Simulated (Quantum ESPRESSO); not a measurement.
# Carriers in Mg3PN (invented, antiperovskite type), part 2 of 6

Wanted: the gap, valleys, effective masses and constant-relaxation-time transport of Mg3PN (invented, antiperovskite type).

Quantum ESPRESSO 7.5; DFT LDA, scalar-relativistic, plane waves, PseudoDojo norm-conserving pseudopotentials.

So far, gap on the ground-state mesh (eV): step 2 (a first look on a coarse mesh) 1.27.

## Step 3: Relaxing the structure

Band edges move by tens of meV for each per cent of volume, so cell and ions are relaxed before anything is read from the bands.

Input file relax.in:

```
 &control
    calculation='vc-relax',
    prefix='x',
    outdir='./tmp',
    pseudo_dir='./pseudo',
    tprnfor=.true.,
    tstress=.true.,
    forc_conv_thr=2.0d-05,
    etot_conv_thr=1.0d-07,
    nstep=40,
 /
 &system
    ibrav=0,
    nat=5,
    ntyp=3,
    ecutwfc=84.0,
    occupations='fixed',
    nbnd=22,
 /
 &electrons
    conv_thr=1.0d-11,
    mixing_beta=0.7,
    electron_maxstep=100,
 /
 &ions
 /
 &cell
    press_conv_thr=0.1,
 /
ATOMIC_SPECIES
 P      30.9738  P.upf
 N      14.0070  N.upf
 Mg     24.3050  Mg.upf
CELL_PARAMETERS angstrom
     4.272800000    0.000000000    0.000000000
     0.000000000    4.272800000    0.000000000
     0.000000000    0.000000000    4.272800000
ATOMIC_POSITIONS crystal
 P      0.000000000   0.000000000   0.000000000
 N      0.500000000   0.500000000   0.500000000
 Mg     0.500000000   0.500000000   0.000000000
 Mg     0.500000000   0.000000000   0.500000000
 Mg     0.000000000   0.500000000   0.500000000
K_POINTS automatic
 6 6 6 0 0 0
```

On the command line:

```bash
> OMP_NUM_THREADS=1 mpirun -n 4 pw.x -nk 4 -in relax.in > relax.out
```

The program printed:

```text
[banner, memory and clock lines left out]
Program PWSCF v.7.5

     Message from routine setup:
     using ibrav=0 with symmetry is DISCOURAGED, use correct ibrav instead

     G-vector sticks info

     bravais-lattice index     =            0
     lattice parameter (alat)  =       8.0744  a.u.
     unit-cell volume          =     526.4223 (a.u.)^3
     number of atoms/cell      =            5
     number of atomic types    =            3
     number of electrons       =        40.00
     number of Kohn-Sham states=           22
     kinetic-energy cutoff     =      84.0000  Ry
     charge density cutoff     =     336.0000  Ry
     scf convergence threshold =      1.0E-11
     mixing beta               =       0.7000
     number of iterations used =            8  plain     mixing
     energy convergence thresh.=      1.0E-07
     force convergence thresh. =      2.0E-05
     press convergence thresh. =      1.0E-01
     Exchange-correlation= SLA  PW   NOGX NOGC
                           (   1   4   0   0   0   0   0)
     nstep                     =           40

     celldm(1)=   8.074422  celldm(2)=   0.000000  celldm(3)=   0.000000
     celldm(4)=   0.000000  celldm(5)=   0.000000  celldm(6)=   0.000000

     crystal axes: (cart. coord. in units of alat)
               a(1) = (   1.000000   0.000000   0.000000 )
               a(2) = (   0.000000   1.000000   0.000000 )
               a(3) = (   0.000000   0.000000   1.000000 )

     reciprocal axes: (cart. coord. in units 2 pi/alat)
               b(1) = (  1.000000  0.000000  0.000000 )
               b(2) = (  0.000000  1.000000  0.000000 )
               b(3) = (  0.000000  0.000000  1.000000 )

     PseudoPot. # 1 for P  read from file:
     ./pseudo/P.upf
     Pseudo is Norm-conserving + core correction, Zval =  5.0
     Using radial grid of 1298 points,  6 beta functions with:
                l(1) =   0
                l(2) =   0
                l(3) =   1
                l(4) =   1
                l(5) =   2
                l(6) =   2

     PseudoPot. # 2 for N  read from file:
     ./pseudo/N.upf
     Pseudo is Norm-conserving + core correction, Zval =  5.0
     Using radial grid of 1058 points,  4 beta functions with:
                l(1) =   0
                l(2) =   0
                l(3) =   1
                l(4) =   1

     PseudoPot. # 3 for Mg read from file:
     ./pseudo/Mg.upf
     Pseudo is Norm-conserving, Zval = 10.0
     Using radial grid of 1510 points,  4 beta functions with:
                l(1) =   0
                l(2) =   0
                l(3) =   1
                l(4) =   1

     atomic species   valence    mass     pseudopotential
     P                 5.00    30.97380     P ( 1.00)
     N                 5.00    14.00700     N ( 1.00)
     Mg               10.00    24.30500     Mg( 1.00)

     48 Sym. Ops., with inversion, found

   Cartesian axes

     site n.     atom                  positions (alat units)
         1        P      tau(   1) = (   0.0000000   0.0000000   0.0000000  )
         2        N      tau(   2) = (   0.5000000   0.5000000   0.5000000  )
         3        Mg     tau(   3) = (   0.5000000   0.5000000   0.0000000  )
         4        Mg     tau(   4) = (   0.5000000   0.0000000   0.5000000  )
         5        Mg     tau(   5) = (   0.0000000   0.5000000   0.5000000  )

     number of k points=    20
                       cart. coord. in units 2pi/alat
        k(    1) = (   0.0000000   0.0000000   0.0000000), wk =   0.0092593
        k(    2) = (   0.0000000   0.0000000   0.1666667), wk =   0.0555556
        k(    3) = (   0.0000000   0.0000000   0.3333333), wk =   0.0555556
        k(    4) = (   0.0000000   0.0000000  -0.5000000), wk =   0.0277778
        k(    5) = (   0.0000000   0.1666667   0.1666667), wk =   0.1111111
        k(    6) = (   0.0000000   0.1666667   0.3333333), wk =   0.2222222
        k(    7) = (   0.0000000   0.1666667  -0.5000000), wk =   0.1111111
        k(    8) = (   0.0000000   0.3333333   0.3333333), wk =   0.1111111
        k(    9) = (   0.0000000   0.3333333  -0.5000000), wk =   0.1111111
        k(   10) = (   0.0000000  -0.5000000  -0.5000000), wk =   0.0277778
        k(   11) = (   0.1666667   0.1666667   0.1666667), wk =   0.0740741
        k(   12) = (   0.1666667   0.1666667   0.3333333), wk =   0.2222222
        k(   13) = (   0.1666667   0.1666667  -0.5000000), wk =   0.1111111
        k(   14) = (   0.1666667   0.3333333   0.3333333), wk =   0.2222222
        k(   15) = (   0.1666667   0.3333333  -0.5000000), wk =   0.2222222
        k(   16) = (   0.1666667  -0.5000000  -0.5000000), wk =   0.0555556
[...]
Dense  grid:    54795 G-vectors     FFT dimensions: (  48,  48,  48)

     Initial potential from superposition of free atoms

     starting charge      39.9977, renormalised to      40.0000
     Starting wfcs are   23 randomized atomic wfcs

     per-process dynamical memory:    46.0 Mb

     Self-consistent Calculation

     iteration #  1     ecut=    84.00 Ry     beta= 0.70
     Davidson diagonalization with overlap
     ethr =  1.00E-02,  avg # of iterations =  3.8

     total energy              =    -390.00227579 Ry
     estimated scf accuracy    <       1.13871006 Ry

     iteration #  2     ecut=    84.00 Ry     beta= 0.70
     Davidson diagonalization with overlap
     ethr =  2.85E-03,  avg # of iterations =  4.0

     total energy              =    -390.00404514 Ry
     estimated scf accuracy    <       3.11632436 Ry

     iteration #  3     ecut=    84.00 Ry     beta= 0.70
     Davidson diagonalization with overlap
     ethr =  2.85E-03,  avg # of iterations =  3.8

     total energy              =    -390.59016891 Ry
     estimated scf accuracy    <       0.07352318 Ry

     iteration #  4     ecut=    84.00 Ry     beta= 0.70
     Davidson diagonalization with overlap
     ethr =  1.84E-04,  avg # of iterations =  2.4

     total energy              =    -390.59341386 Ry
     estimated scf accuracy    <       0.01014367 Ry

     iteration #  5     ecut=    84.00 Ry     beta= 0.70
     Davidson diagonalization with overlap
     ethr =  2.54E-05,  avg # of iterations =  3.9

     total energy              =    -390.59590560 Ry
     estimated scf accuracy    <       0.00415453 Ry

     iteration #  6     ecut=    84.00 Ry     beta= 0.70
     Davidson diagonalization with overlap
     ethr =  1.04E-05,  avg # of iterations =  2.9

     total energy              =    -390.59655302 Ry
     estimated scf accuracy    <       0.00002881 Ry

     iteration #  7     ecut=    84.00 Ry     beta= 0.70
     Davidson diagonalization with overlap
[...]
l(3) =   1
                l(4) =   1

     PseudoPot. # 3 for Mg read from file:
     ./pseudo/Mg.upf
     Pseudo is Norm-conserving, Zval = 10.0
     Using radial grid of 1510 points,  4 beta functions with:
                l(1) =   0
                l(2) =   0
                l(3) =   1
                l(4) =   1

     atomic species   valence    mass     pseudopotential
     P                 5.00    30.97380     P ( 1.00)
     N                 5.00    14.00700     N ( 1.00)
     Mg               10.00    24.30500     Mg( 1.00)

     48 Sym. Ops., with inversion, found

   Cartesian axes

     site n.     atom                  positions (alat units)
         1        P      tau(   1) = (   0.0000000   0.0000000   0.0000000  )
         2        N      tau(   2) = (   0.4808966   0.4808966   0.4808966  )
         3        Mg     tau(   3) = (   0.4808966   0.4808966   0.0000000  )
         4        Mg     tau(   4) = (   0.4808966   0.0000000   0.4808966  )
         5        Mg     tau(   5) = (   0.0000000   0.4808966   0.4808966  )

     number of k points=    20
                       cart. coord. in units 2pi/alat
[...]
k(   13) = (   0.1732874   0.1732874  -0.5198623), wk =   0.1111111
        k(   14) = (   0.1732874   0.3465749   0.3465749), wk =   0.2222222
        k(   15) = (   0.1732874   0.3465749  -0.5198623), wk =   0.2222222
        k(   16) = (   0.1732874  -0.5198623  -0.5198623), wk =   0.0555556
        k(   17) = (   0.3465749   0.3465749   0.3465749), wk =   0.0740741
        k(   18) = (   0.3465749   0.3465749  -0.5198623), wk =   0.1111111
        k(   19) = (   0.3465749  -0.5198623  -0.5198623), wk =   0.0555556
        k(   20) = (  -0.5198623  -0.5198623  -0.5198623), wk =   0.0092593

     Dense  grid:    48693 G-vectors     FFT dimensions: (  45,  45,  45)

     Initial potential from superposition of free atoms

     starting charge      39.9977, renormalised to      40.0000
     Starting wfcs are   23 randomized atomic wfcs

     per-process dynamical memory:    46.2 Mb

     Self-consistent Calculation

[...]
total energy              =    -390.61700494 Ry
[...]
iteration # 10     ecut=    84.00 Ry     beta= 0.70
     Davidson diagonalization with overlap
     ethr =  2.86E-10,  avg # of iterations =  2.6

     total energy              =    -390.61700496 Ry
     estimated scf accuracy    <       0.00000003 Ry

     iteration # 11     ecut=    84.00 Ry     beta= 0.70
     Davidson diagonalization with overlap
     ethr =  7.77E-11,  avg # of iterations =  2.1

     total energy              =    -390.61700496 Ry
     estimated scf accuracy    <          8.5E-09 Ry

     iteration # 12     ecut=    84.00 Ry     beta= 0.70
     Davidson diagonalization with overlap
     ethr =  2.12E-11,  avg # of iterations =  2.6

     total energy              =    -390.61700496 Ry
     estimated scf accuracy    <          9.2E-11 Ry

     iteration # 13     ecut=    84.00 Ry     beta= 0.70
     Davidson diagonalization with overlap
     ethr =  2.31E-13,  avg # of iterations =  3.6

     total energy              =    -390.61700496 Ry
     estimated scf accuracy    <          1.8E-10 Ry

     iteration # 14     ecut=    84.00 Ry     beta= 0.70
     Davidson diagonalization with overlap
     ethr =  2.31E-13,  avg # of iterations =  2.9

     total energy              =    -390.61700496 Ry
     estimated scf accuracy    <          7.0E-13 Ry

     iteration # 15     ecut=    84.00 Ry     beta= 0.70
     Davidson diagonalization with overlap
     ethr =  1.00E-13,  avg # of iterations =  2.0

     total energy              =    -390.61700496 Ry
     estimated scf accuracy    <          3.8E-12 Ry

     iteration # 16     ecut=    84.00 Ry     beta= 0.70
     Davidson diagonalization with overlap
     ethr =  1.00E-13,  avg # of iterations =  1.6

     total energy              =    -390.61700496 Ry
     estimated scf accuracy    <          3.8E-13 Ry

     iteration # 17     ecut=    84.00 Ry     beta= 0.70
     Davidson diagonalization with overlap
     ethr =  1.00E-13,  avg # of iterations =  1.0

     End of self-consistent calculation

[...]
k = 0.0000 0.0000 0.3466 (  6110 PWs)   bands (ev):

[...]
k = 0.0000 0.0000-0.5199 (  6126 PWs)   bands (ev):

[...]
k = 0.0000 0.1733 0.1733 (  6084 PWs)   bands (ev):

[...]
k = 0.0000 0.1733 0.3466 (  6081 PWs)   bands (ev):

[...]
k = 0.0000 0.1733-0.5199 (  6114 PWs)   bands (ev):

[...]
k = 0.0000 0.3466 0.3466 (  6090 PWs)   bands (ev):

[...]
k = 0.0000 0.3466-0.5199 (  6098 PWs)   bands (ev):

[...]
k = 0.0000-0.5199-0.5199 (  6088 PWs)   bands (ev):

[...]
k = 0.1733 0.1733 0.1733 (  6112 PWs)   bands (ev):

[...]
k = 0.1733 0.1733 0.3466 (  6080 PWs)   bands (ev):

[...]
k = 0.1733 0.1733-0.5199 (  6140 PWs)   bands (ev):

[...]
k = 0.1733 0.3466 0.3466 (  6091 PWs)   bands (ev):

[...]
k = 0.1733 0.3466-0.5199 (  6088 PWs)   bands (ev):

[...]
k = 0.1733-0.5199-0.5199 (  6064 PWs)   bands (ev):

[...]
4.9796   6.6658   6.7451   6.7451  10.6162  12.3672

          k = 0.3466 0.3466 0.3466 (  6055 PWs)   bands (ev):

   -66.0901 -66.0870 -66.0870 -33.6048 -33.6024 -33.6024 -33.5638 -33.5638
   -33.5616 -33.4943 -33.4191 -33.4191  -5.0743  -0.8648   3.6779   3.7716
     3.7716   5.9608   5.9608   6.8440  11.3711  12.6052

          k = 0.3466 0.3466-0.5199 (  6064 PWs)   bands (ev):

   -66.0891 -66.0880 -66.0870 -33.6067 -33.6054 -33.6031 -33.5631 -33.5605
   -33.5592 -33.5000 -33.4193 -33.4145  -5.0161  -0.7194   3.4126   3.5086
     4.3020   5.2318   6.1411   6.4673  11.4188  12.4273

          k = 0.3466-0.5199-0.5199 (  6064 PWs)   bands (ev):

   -66.0880 -66.0880 -66.0880 -33.6097 -33.6060 -33.6060 -33.5599 -33.5599
   -33.5564 -33.5059 -33.4172 -33.4115  -4.9627  -0.5580   3.4474   3.4474
     4.3263   5.3683   5.6744   5.6744  11.8390  12.4907

          k =-0.5199-0.5199-0.5199 (  6008 PWs)   bands (ev):

   -66.0880 -66.0880 -66.0880 -33.6097 -33.6097 -33.6097 -33.5564 -33.5564
   -33.5564 -33.5119 -33.4115 -33.4115  -4.9119  -0.4242   4.0459   4.0459
     4.0459   4.8516   4.8516   4.8516  12.5526  12.5526

     highest occupied, lowest unoccupied level (ev):     8.1748    9.8687

!    total energy              =    -390.61700496 Ry
     estimated scf accuracy    <          1.3E-15 Ry

     The total energy is the sum of the following terms:
     one-electron contribution =    -262.08916792 Ry
     hartree contribution      =     132.45788390 Ry
     xc contribution           =     -56.73441853 Ry
     ewald contribution        =    -204.25130241 Ry

     convergence has been achieved in  17 iterations

     Forces acting on atoms (cartesian axes, Ry/au):

     atom    1 type  1   force =     0.00000000    0.00000000    0.00000000
     atom    2 type  2   force =     0.00000000    0.00000000    0.00000000
     atom    3 type  3   force =     0.00000000    0.00000000    0.00000000
     atom    4 type  3   force =     0.00000000    0.00000000    0.00000000
     atom    5 type  3   force =     0.00000000    0.00000000    0.00000000

     Total force =     0.000000     Total SCF correction =     0.000000

     Computing stress (Cartesian axis) and pressure

          total   stress  (Ry/bohr**3)                   (kbar)     P=       -0.19
  -0.00000128   0.00000000   0.00000000           -0.19        0.00        0.00
   0.00000000  -0.00000128   0.00000000            0.00       -0.19        0.00
   0.00000000   0.00000000  -0.00000128            0.00        0.00       -0.19

     XML data file, charge density, pseudopotentials, collected wavefunctions
```

Wall time 81 s (4 MPI ranks of Arm Neoverse V1, shared host); peak memory 0.11 GiB; 5.4 min of CPU time.

The steps of the relaxation:

```
step  energy less that of the first step (eV)  largest force (eV/Å)  volume (Å³)
   1                                   0.0000                0.0000        78.01
   2                                  -0.1801                0.0000        74.32
   3                                  -0.2780                0.0000        69.01
   4                                  -0.2787                0.0000        69.45
   5                                  -0.2787                0.0000        69.40
   6                                  -0.2787                0.0000        69.40
   7                                  -0.2780                0.0000        69.40
```

```
conventional cell, symmetrised  before  after   change
                         a (Å)   4.273  4.110   -3.8 %
                         b (Å)   4.273  4.110   -3.8 %
                         c (Å)   4.273  4.110   -3.8 %
              volume (Å³/atom)   15.60  13.88  -11.0 %
```

This step gave:

```yaml
free_energy: -5314.6151 eV
energy_per_atom: -1062.9230 eV
volume_per_atom: 13.88 Å³
pressure: -0.019 GPa
gap_on_the_ground_state_mesh: 1.694 eV
```

The cell shrank by 11.0 % in volume.

[end of part 2 of 6]

[Launcher and loader lines and one remark on files are left out of these logs.]

[Logs are printed without paths, hosts, clocks, repeated set-up lines and the standing remarks that a program may print on its own settings, such as how far it seeks lower states.]

[Hosts, paths, dates, database ids (printed as entryN), source tags and the programs' standing remarks are cut or masked in the printed files.]
